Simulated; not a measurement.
Computed results, one entry a study.

## TaGe2As4 monolayer in a perpendicular field

The cell holds 7 atoms: 4 As, 2 Ge and 1 Ta. Its edges and angles: a = 3.711 Å, b = 3.711 Å, c = 28.180 Å, α = 90.0°, β = 90.0°, γ = 120.0°. Vacuum lies along c.

```xyz
7
Lattice="3.7105 0.0000 0.0000 -1.8553 3.2134 0.0000 0.0000 0.0000 28.1797" Properties=species:S:1:pos:R:3
As    0.0000    0.0000    9.0000
Ge    0.0000    2.1423   10.1573
As    0.0000    2.1423   12.5941
Ta    0.0000    0.0000   14.0899
As    0.0000    2.1423   15.5857
Ge    0.0000    2.1423   18.0225
As    0.0000    0.0000   19.1797
```

```yaml
method: plane-wave DFT, PBE-D3(BJ), built-in PAW (and 1 further level or step)
program: unnamed code
settings_of_one_run: cutoff 420 eV, 12×12×1 k-mesh, smearing width 0.02585 eV, 1 layers, stack TaGe2As4 monolayer
cost: 4 runs, 4.8 min in all on 4 threads of Intel Xeon Platinum 8488C (Sapphire Rapids), shared host (the runs of this entry)
notes: The program’s warnings: xc potential rough in thin density. The first relaxation ran with spin and lost its moment, and the later runs have none; other magnetic states were not tried. Spin-orbit coupling is left out, which matters for the bands of elements this heavy. The outer anions sit over the metal atoms, one of several polytypes of such layers and not the lowest for every compound.
gap_without_field: none
work_function_upper_face: 4.91 eV
equivalent_conductor_thickness_atoms_held: 12.4 Å
```

The induced dipole equals that of a perfect conductor 12.39 Å thick, while the outer atoms lie 10.18 Å apart. There is no gap over 0.03 eV, with or without the field.

[Logs are printed without paths, hosts, clocks, repeated set-up lines and the standing remarks that a program may print on its own settings, such as how far it seeks lower states.]

[Hosts, paths, dates, database ids (printed as entryN), source tags and the programs' standing remarks are cut or masked in the printed files.]

[Maps of the electrostatic potential energy from the program leave out the sawtooth potential of an applied field or a dipole correction, so their vacuum need not be flat; planar profiles and work functions include it.]
